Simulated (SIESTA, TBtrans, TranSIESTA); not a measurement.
# Green-function transport: 1,4-benzenedithiolate between two C chains (relaxed at zero bias, lead layers held), part 3 of 5

Aim: the current through 1,4-benzenedithiolate between two C chains (relaxed at zero bias, lead layers held) as the bias grows, with the potential solved under bias. The current runs along the third cell vector; the first and last atoms are layers of the leads.

SIESTA 5.4.2, TranSIESTA 5.4.2 and TBtrans 5.4.2; PBE, numerical atomic orbitals (DZP), PseudoDojo norm-conserving files converted to PSML; Green functions with half-infinite leads (the session's first sound run).

So far. Step 3 (One principal layer of the lead): SIESTA lists orbital radii in bohr. The longest on the lead's atoms, 5.44 bohr, is 2.88 Å, so two such orbitals overlap up to 5.75 Å; the nearest atoms of layers two apart are 8.96 Å apart. The projectors of the pseudopotentials let the Hamiltonian reach a little farther than the overlap. Step 4 (The junction at zero bias): The open region is not held to a fixed charge; it ends 0.1 electron under neutrality, which is much: levels can be shifted.

## 5. T(E) at 0 V

This step: PBE, numerical atomic orbitals (DZP), PseudoDojo norm-conserving files converted to PSML; open system by non-equilibrium Green functions (TBtrans 5.4.2).

T(E) comes from the Green function of the saved Hamiltonian with both leads attached, energy by energy.

TBT.fdf reads:

```
TS.Voltage 0 eV
%block TBT.k
  1 0 0 0.0
  0 1 0 0.0
  0 0 1 0.0
%endblock TBT.k
%block TBT.Contour.line
  from -2.0125 eV to 2.0125 eV
  delta 0.025 eV
  method mid-rule
%endblock TBT.Contour.line
TBT.T.Bulk true
TBT.DOS.Gf true
TBT.T.Eig 3
TBT.Elecs.Eta 0.0001 eV
TBT.DOS.A true
TBT.Current.Orb true
%include DEV.fdf
```

Started as:

```
OMP_NUM_THREADS=1 mpirun -n 4 tbtrans TBT.fdf > main.tbt0.out
```

What it wrote:

```text
[set-up: chosen lines alone; mixer, timer, moment and ruler lines and repeats of a warning are left out throughout]
                           *  WELCOME TO TBtrans  *
reinit: Reading from file TBT.fdf
reinit: System Label: DEV
tbt: Number of transport k-points = 1
tbt: Electronic temperature (reference)             =  300.0000 K
tbt: No applied bias
tbt:           >> Electrodes <<
tbt: >> Left
tbt:   Chemical shift                               =    0.000000 eV
tbt:   Electronic temperature                       =  300.000000 K
tbt:   Electrode self-energy imaginary Eta          =  0.1000E-03 eV
tbt: >> Right
tbt:   Chemical shift                               =    0.000000 eV
tbt:   Electronic temperature                       =  300.000000 K
tbt:   Electrode self-energy imaginary Eta          =  0.1000E-03 eV
ts:              >> TBtrans contour <<
 Left principal cell is perfect!
 Right principal cell is perfect!
Region (16): [A]-device
  [ 7 -- 22 ]
  [ 1 -- 6 ]
  [ 23 -- 28 ]
Region (3): [TRI] device region
tbt: [memory] sum of electrode and sparse: 2.016 MB
tbt: Estimated file size of DEV.TBT.nc: 14.307 MB
[...]
Currents (ensure entire Fermi function window):
Left -> Right, V [V] / I [A]:  0.00000     V /  0.00000     A
Left -> Right, V [V] / P [W]:  0.00000     V /  0.00000     W
```

Elapsed: 2.8 s, on 4 MPI ranks of Arm Neoverse V2, shared host; peak memory 0.18 GiB.

Numbers from this step:

* transmission at the Fermi level: 0.03681
* open channels of the lead: 2.000
* conductance: 0.03688 G₀
* thermopower: 4.883 μV/K

One spin. Table of transmission by energy, zero at the Fermi level:

energy (eV), transmission and a bar:
```
   -2.000      0.557 ###################
   -1.800      0.462 ###############
   -1.600      0.359 ############
   -1.400      0.264 ########
   -1.200      0.187 ######
   -1.000      0.131 ####
   -0.800      0.094 ##
   -0.600      0.069 #
   -0.400      0.053 #
   -0.200      0.043 
    0.000      0.037 
    0.200      0.033 
    0.400      0.032 
    0.600      0.032 
    0.800      0.035 
    1.000      0.041 
    1.200      0.053 #
    1.400      0.077 ##
    1.600      0.133 ####
    1.800      0.301 ##########
    2.000      0.874 ##############################
```

Mulliken DOS an atom, one spin over height of the atomic layer and energy from the Fermi level.

Ten even steps from '0' (0.005 states/eV) to '9' (0.228 states/eV), each cell a mean:
```
4556336554
3532112353
2521001252
2520000252
1520000251
1520000251
1620000261
1620000261
1620000261
1620000261
1630000361
1630000361
1630000361
2640000462
2640000462
3650000563
3660000663
4670000754
5580000855
5591001955
5591001955
5591001955
```
Columns: height of the atomic layer (Å) from 8.40 to 20.3 (not evenly spaced); rows upwards: energy from the Fermi level (eV) from -2 to 2.

One spin. The open channels of the lead stays at 2.00 for energy from -2 to 2 eV.

One spin; device region. Density of states, device against energy, zero at the Fermi level; read off at these points:

```
energy (eV)  density of states, device (states/eV)
       -2.0                                   1.28
       -1.8                                   1.23
       -1.6                                   1.17
       -1.4                                   1.08
       -1.2                                  0.979
       -1.0                                  0.881
       -0.8                                  0.793
       -0.6                                  0.720
       -0.4                                  0.662
       -0.2                                  0.618
        0.0                                  0.586
        0.2                                  0.566
        0.4                                  0.555
        0.6                                  0.554
        0.8                                  0.563
        1.0                                  0.582
        1.2                                  0.616
        1.4                                  0.677
        1.6                                  0.801
        1.8                                   1.14
        2.0                                   2.35
```

Table of eigenchannel transmission by energy, zero at the Fermi level:

```
energy (eV)  channel 1  channel 2
     -2.000      0.556     5.9e-4
     -1.900      0.511     4.5e-4
     -1.800      0.462     3.4e-4
     -1.700      0.411     2.5e-4
     -1.600      0.359     1.8e-4
     -1.500      0.310     1.3e-4
     -1.400      0.263     8.4e-5
     -1.300      0.222     5.2e-5
     -1.200      0.187     2.8e-5
     -1.100      0.156     1.2e-5
     -1.000      0.131     3.0e-6
     -0.900      0.110     7.0e-9
     -0.800     0.0937     2.5e-6
     -0.700     0.0801     1.0e-5
     -0.600     0.0692     2.3e-5
     -0.500     0.0604     4.1e-5
     -0.400     0.0533     6.5e-5
     -0.300     0.0476     9.4e-5
     -0.200     0.0431     1.3e-4
     -0.100     0.0394     1.7e-4
      0.000     0.0366     2.2e-4
      0.100     0.0344     2.8e-4
      0.200     0.0328     3.5e-4
      0.300     0.0317     4.3e-4
      0.400     0.0311     5.2e-4
      0.500     0.0310     6.3e-4
      0.600     0.0314     7.6e-4
      0.700     0.0323     9.1e-4
      0.800     0.0338    0.00108
      0.900     0.0362    0.00127
      1.000     0.0395    0.00150
      1.100     0.0442    0.00176
      1.200     0.0508    0.00206
      1.300     0.0603    0.00240
      1.400     0.0742    0.00280
      1.500     0.0953    0.00326
      1.600      0.129    0.00379
      1.700      0.187    0.00441
      1.800      0.295    0.00516
      1.900      0.509    0.00609
      2.000      0.867    0.00732
```

The conductance is 0.0369 G0. At the Fermi level one eigenchannel carries it, with T = 0.037. The thermopower is positive, since T(E) falls through the Fermi level. By hand: With G0 = 2e²/h = 77.48 µS, G = 0.0369 × 77.48 µS = 2.86 µS, a resistance of 350 kΩ. Mott's formula S = −(π²k²T/3e) d ln T/dE has the factor 7.33 µV/K × eV at 300 K; T(−0.05 eV) = 0.03811 and T(+0.05 eV) = 0.03567 give a slope of -0.663 per eV and S ≈ 4.86 µV/K, against 4.88 from the full integral. The shot noise follows from the channels: F = ΣT(1 − T)/ΣT = 0.0355 / 0.0368 = 0.96.

## 6. Self-consistent junction under bias, bias -0.3 V

This step: PBE, numerical atomic orbitals (DZP), PseudoDojo norm-conserving files converted to PSML; open system by non-equilibrium Green functions (TranSIESTA 5.4.2).

The lower lead's level is set to -0.15 eV and the upper one's to +0.15 eV. The run starts from the density of the voltage before, since a large jump in bias often fails to converge.

DEV.fdf reads:

```
SystemLabel DEV
NumberOfAtoms 28
NumberOfSpecies 3
%block ChemicalSpeciesLabel
  1 6 C
  2 16 S
  3 1 H
%endblock ChemicalSpeciesLabel
LatticeConstant 1.0 Ang
%block LatticeVectors
  11.140070 0.000000 0.000000
  0.000000 9.000000 0.000000
  0.000000 0.000000 28.676661
%endblock LatticeVectors
AtomicCoordinatesFormat Ang
%block AtomicCoordinatesAndAtomicSpecies
  5.570035 4.500000 0.640000 1
  5.570035 4.500000 1.920000 1
  5.570035 4.500000 3.200000 1
  5.570035 4.500000 4.480000 1
  5.570035 4.500000 5.760000 1
  5.570035 4.500000 7.040000 1
  5.523676 4.590598 8.402689 1
  5.499212 4.651645 9.699257 1
  4.767866 5.224203 11.124163 2
  7.585706 4.947742 12.817918 3
  5.381956 4.889551 12.881227 1
  3.249566 4.925485 13.398940 3
  6.682024 4.909148 13.459982 1
  4.285395 4.897163 13.800791 1
  6.854673 4.897164 14.875872 1
  4.458047 4.909149 15.216680 1
  7.890503 4.925484 15.277723 3
  5.758109 4.889553 15.795423 1
  3.554364 4.947741 15.858745 3
  6.372216 5.224214 17.552492 2
  5.640836 4.651620 18.977657 1
  5.616408 4.590620 20.273685 1
  5.570035 4.500000 21.636661 1
  5.570035 4.500000 22.916661 1
  5.570035 4.500000 24.196661 1
  5.570035 4.500000 25.476661 1
  5.570035 4.500000 26.756661 1
  5.570035 4.500000 28.036661 1
%endblock AtomicCoordinatesAndAtomicSpecies
XC.Functional GGA
XC.Authors PBE
PAO.BasisSize DZP
PAO.EnergyShift 0.01 Ry
PAO.SplitNorm 0.15
Mesh.Cutoff 250 Ry
ElectronicTemperature 300 K
Spin non-polarized
MaxSCFIterations 120
SCF.MustConverge true
SCF.DM.Tolerance 0.002
SCF.H.Tolerance 0.03 eV
TS.SCF.DM.Tolerance 0.0001
TS.SCF.H.Tolerance 3.675e-04 Ry
SCF.Mixer.Method Pulay
SCF.Mixer.Weight 0.1
SCF.Mixer.History 4
WriteMullikenPop 1
%block kgrid.MonkhorstPack
  1 0 0 0.0
  0 1 0 0.0
  0 0 6 0.0
%endblock kgrid.MonkhorstPack
%block TS.Elecs
  Left
  Right
%endblock TS.Elecs
%block TS.Elec.Left
  HS ELEC.TSHS
  DM-init bulk
  chemical-potential Left
  semi-inf-direction -A3
  electrode-position 1
  bulk true
  Eta 0.0001 eV
  Out-of-core true
  tbt.Out-of-core false
%endblock TS.Elec.Left
%block TS.Elec.Right
  HS ELEC.TSHS
  DM-init bulk
  chemical-potential Right
  semi-inf-direction +A3
  electrode-position end -1
  bulk true
  Eta 0.0001 eV
  Out-of-core true
  tbt.Out-of-core false
%endblock TS.Elec.Right
%block TS.ChemPots
  Left
  Right
%endblock TS.ChemPots
%block TS.ChemPot.Left
  mu V/2
  contour.eq
    begin
      C-Left
      T-Left
    end
%endblock TS.ChemPot.Left
%block TS.Contour.C-Left
  part circle
  from -40.0 eV + V/2 to -10 kT + V/2
  points 25
  method g-legendre
%endblock TS.Contour.C-Left
%block TS.Contour.T-Left
  part tail
  from prev to inf
  points 10
  method g-fermi
%endblock TS.Contour.T-Left
%block TS.ChemPot.Right
  mu -V/2
  contour.eq
    begin
      C-Right
      T-Right
    end
%endblock TS.ChemPot.Right
%block TS.Contour.C-Right
  part circle
  from -40.0 eV - V/2 to -10 kT - V/2
  points 25
  method g-legendre
%endblock TS.Contour.C-Right
%block TS.Contour.T-Right
  part tail
  from prev to inf
  points 10
  method g-fermi
%endblock TS.Contour.T-Right
TS.Elecs.Neglect.Principal true
TS.Contours.Eq.Pole 2.5 eV
%block TS.Contours.nEq
  neq
%endblock TS.Contours.nEq
%block TS.Contour.nEq.neq
  part line
  from -|V|/2 - 5 kT to |V|/2 + 5 kT
  delta 0.02 eV
  method mid-rule
%endblock TS.Contour.nEq.neq
SaveElectrostaticPotential true
DM.UseSaveDM true
SolutionMethod transiesta
TS.Voltage -0.3 eV
TS.SCF.dQ.Converge false
TS.Contours.nEq.Eta 0.005 eV
```

Started as:

```
OMP_NUM_THREADS=1 mpirun -n 4 siesta DEV.fdf > main.scf-0.3.out
```

What it wrote:

```text
[set-up: chosen lines alone; mixer, timer, moment and ruler lines and repeats of a warning are left out throughout]
                           *  WELCOME TO SIESTA  *
reinit: Reading from file DEV.fdf
reinit: System Label: DEV
# WARNING: This information might be incomplete!
siesta: System type = chain
initatomlists: Number of atoms, orbitals, and projectors:     28   332   232
redata: Spin configuration                          = none
redata: Mesh Cutoff                                 =   250.0000 Ry
redata: Max. number of SCF Iter                     =      120
Total number of electrons:   104.000000
siesta: k-grid: Number of k-points = 4
ts: Voltage                                         =   -0.3000 Volts
ts: Electronic temperature                          =  300.000000 K
ts: Solution method                                 =    BTD
ts:           >> Electrodes <<
ts: >> Left
ts:   Semi-infinite direction for electrode         = negative wrt. E3
ts:   Chemical shift                                =   -0.150000 eV
ts:   Electronic temperature                        =  300.000000 K
ts:   Bulk H, S in electrode region                 =    T
ts: >> Right
ts:   Semi-infinite direction for electrode         = positive wrt. E3
ts:   Chemical shift                                =    0.150000 eV
ts:   Electronic temperature                        =  300.000000 K
ts:   Bulk H, S in electrode region                 =    T
ts:            >> Residual contour <<
ts:    Number of poles                              =   16
ts:    Number of poles                              =   16
ts:          >> Equilibrium contour <<
ts:         >> non-Equilibrium contour <<
 Left principal cell is perfect!
 Right principal cell is perfect!
Attempting to read DM, EDM from TSDE file... Succeeded...
                     *  WELCOME TO TRANSIESTA  *
InitMesh: MESH = 108 x 90 x 288 = 2799360
InitMesh: Mesh cutoff (required, used) =   250.000   259.761 Ry
[...]
transiesta: Charge distribution, target =    104.00000
Total charge                  [Q]  :    103.89979
Device                        [D]  :     54.38131
Left                          [E1] :    22.36469
Left                 / device [C1] :     1.57709
Right                         [E2] :    22.36469
Right                / device [C2] :     1.57670
Other                         [O]  :      1.63531
Excess charge                [dQ]  : -1.00206E-01
ts-q:         D        E1        C1        E2        C2         dQ
ts-q:    54.373    22.365     1.503    22.365     1.615 -0.144E+00
[...]
iscf     Eharris(eV)        E_KS(eV)     FreeEng(eV)     dDmax    Ef(eV) dHmax(eV)
ts-scf:    1    -5462.419394    -5463.999752    -5463.999752  0.127163 -4.705907  2.758337
ts-q:    54.437    22.365     1.636    22.365     1.418 -0.145E+00
ts-scf:    2    -5458.732668    -5462.918258    -5462.918258  0.455092 -4.705907  5.261450
ts-q:    54.464    22.365     1.594    22.365     1.597  0.197E-01
ts-scf:    3    -5469.665317    -5467.046026    -5467.046026  0.313705 -4.705907  0.839291
ts-q:    54.414    22.365     1.583    22.365     1.587 -0.516E-01
ts-scf:    4    -5464.766996    -5465.922363    -5465.922363  0.033523 -4.705907  0.379841
ts-q:    54.365    22.365     1.571    22.365     1.575 -0.126E+00
ts-scf:    5    -5463.486963    -5464.723314    -5464.723314  0.031633 -4.705907  0.185413
ts-q:    54.383    22.365     1.576    22.365     1.579 -0.977E-01
ts-scf:    6    -5465.646316    -5465.181480    -5465.181480  0.012004 -4.705907  0.019567
ts-q:    54.380    22.365     1.575    22.365     1.578 -0.102E+00
ts-scf:    7    -5465.040091    -5465.111489    -5465.111489  0.001954 -4.705907  0.013820
ts-q:    54.381    22.365     1.575    22.365     1.578 -0.101E+00
ts-scf:    8    -5465.159176    -5465.135093    -5465.135093  0.000729 -4.705907  0.002193
ts-q:    54.381    22.365     1.575    22.365     1.578 -0.100E+00
ts-scf:    9    -5465.138414    -5465.136743    -5465.136743  0.000163 -4.705907  0.001428
ts-q:    54.381    22.365     1.575    22.365     1.578 -0.100E+00
ts-scf:   10    -5465.136228    -5465.136484    -5465.136484  0.000098 -4.705907  0.001181
SCF Convergence by DM+H criterion
max |DM_out - DM_in|         :     0.0000977299
max |H_out - H_in|      (eV) :     0.0011812838
     Q(TS) - Q(dev)          :    -0.1004606181
SCF cycle converged after 10 iterations
[...]
siesta: E_KS(eV) =            -4237.5041
[...]
Max    2.653747    constrained
[...]
Max    1.115655    constrained
[...]
transiesta: Charge distribution, target =    104.00000
Total charge                  [Q]  :    103.89954
Device                        [D]  :     54.38106
Left                          [E1] :    22.36469
Left                 / device [C1] :     1.57544
Right                         [E2] :    22.36469
Right                / device [C2] :     1.57835
Other                         [O]  :      1.63531
Excess charge                [dQ]  : -1.00461E-01
[...]
siesta: Final energy (eV):
siesta:  Band Struct. =   -1348.692315
siesta:       Kinetic =    2661.229705
siesta:       Hartree =    6334.945547
siesta:         Edftu =       0.000000
siesta:       Eso     =       0.000000
siesta:    Ext. field =       0.000000
siesta:         Exch. =   -1340.396077
siesta:         Corr. =    -123.182174
siesta:     Bulk bias =       0.000000
siesta:   Exch.-corr. =   -1463.578251
siesta:  Ion-electron =  -15103.190878
siesta:       Ion-ion =    3333.089730
siesta:       Ekinion =       0.000000
siesta: D3 dispersion =       0.000000
siesta:         Total =   -4237.504146
ts:         E-dN  =       0.066772
ts:     Band Stru =    -752.397357
ts:       Kinetic =    1370.874457
ts:      Ion-elec =  -15040.467968
ts:         Total =   -5465.136484
siesta:         Fermi =      -4.705907
siesta: Atomic forces (eV/Ang):
siesta:      1    0.000046   -0.000179    0.278795
siesta:      2    0.000209   -0.000440    0.022163
siesta:      3    0.000661   -0.001364   -0.019160
siesta:      4    0.002780   -0.004775   -0.098751
siesta:      5    0.070064   -0.104463    0.627963
siesta:      6    0.545462   -0.892760    2.110337
siesta:      7   -0.626406    1.115655    0.674155
siesta:      8   -0.012773    0.047099    0.210781
siesta:      9    0.012172   -0.029930   -0.049249
siesta:     10   -0.007812   -0.045103   -0.010859
siesta:     11    0.021507    0.005112    0.046992
siesta:     12   -0.004310   -0.045253    0.023422
siesta:     13    0.012678   -0.017244   -0.013739
siesta:     14   -0.027119   -0.021024   -0.018948
siesta:     15   -0.001328   -0.019872   -0.027292
siesta:     16    0.007181   -0.033334   -0.014378
siesta:     17   -0.000495   -0.047463   -0.020120
siesta:     18   -0.030212    0.006247    0.012062
siesta:     19    0.009383   -0.046144    0.010381
siesta:     20    0.038698   -0.021796    0.066484
siesta:     21   -0.027455    0.041310   -0.230396
siesta:     22    0.627364    1.104788   -0.609859
siesta:     23   -0.537479   -0.874389   -2.653747
siesta:     24   -0.069054   -0.107786   -0.634380
siesta:     25   -0.002846   -0.005195    0.098373
siesta:     26   -0.000661   -0.001369    0.005686
siesta:     27   -0.000210   -0.000441    0.012410
siesta:     28   -0.000046   -0.000180    0.293315
siesta: ----------------------------------------
siesta:    Tot   -0.000001   -0.000294    0.092438
[...]
WARNING: BASIS_ENTHALPY and BASIS_HARRIS_ENTHALPY files are deprecated. They will be removed in future releases.
[...]
Mulliken Atomic Populations:
Atom #   charge [q] valence [e]  Species
     1     0.000023    3.999977  C
     2    -0.000047    4.000047  C
     3     0.000031    3.999969  C
     4    -0.000440    4.000440  C
     5    -0.023515    4.023515  C
     6     0.053881    3.946119  C
     7    -0.068602    4.068602  C
     8    -0.064996    4.064996  C
     9     0.128914    5.871086  S
    10    -0.210823    1.210823  H
    11     0.050454    3.949546  C
    12    -0.217320    1.217320  H
    13     0.210327    3.789673  C
    14     0.200081    3.799919  C
    15     0.200970    3.799030  C
    16     0.211090    3.788910  C
    17    -0.216497    1.216497  H
    18     0.051995    3.948005  C
    19    -0.209249    1.209249  H
    20     0.121368    5.878632  S
    21    -0.073964    4.073964  C
    22    -0.071702    4.071702  C
    23     0.053566    3.946434  C
    24    -0.024549    4.024549  C
    25    -0.000545    4.000545  C
    26     0.000031    3.999969  C
    27    -0.000047    4.000047  C
    28     0.000023    3.999977  C
--------------------
 Total     0.100461
[...]
dhscf: Vacuum level (max, mean) =    0.067023   -0.333659 eV
[...]
Job completed
Job completed
```

Run time: 11 s. Hardware: 4 MPI ranks; peak memory 1 GiB.

Electrostatic, mean over the points within 1.5 Å of the atoms' projections. The potential energy less that at 0 V, bias -0.3 V by z:

```
z (Å)  potential energy less that at 0 V, bias -0.3 V (eV)
    0                                               -0.150
    1                                               -0.146
    2                                               -0.141
    3                                               -0.137
    4                                               -0.134
    5                                               -0.131
    6                                               -0.130
    7                                               -0.132
    8                                               -0.124
    9                                               -0.116
   10                                               -0.103
   11                                              -0.0845
   12                                              -0.0597
   13                                              -0.0217
   14                                             -0.00661
   15                                               0.0129
   16                                               0.0323
   17                                               0.0702
   18                                               0.0883
   19                                                0.110
   20                                                0.117
   21                                                0.128
   22                                                0.131
   23                                                0.131
   24                                                0.132
   25                                                0.136
   26                                                0.140
   27                                                0.144
   28                                                0.148
```

The open region is not held to a fixed charge; it ends 0.1 electron under neutrality, which is much: levels can be shifted.

(Part 3 of 5 ends here.)

[Logs are printed without paths, hosts, clocks, repeated set-up lines and the standing remarks that a program may print on its own settings, such as how far it seeks lower states.]

[Hosts, paths, dates, database ids (printed as entryN), source tags and the programs' standing remarks are cut or masked in the printed files.]

[The hand estimate by Mott's formula is printed only where it lies within 25 % of the full integral.]
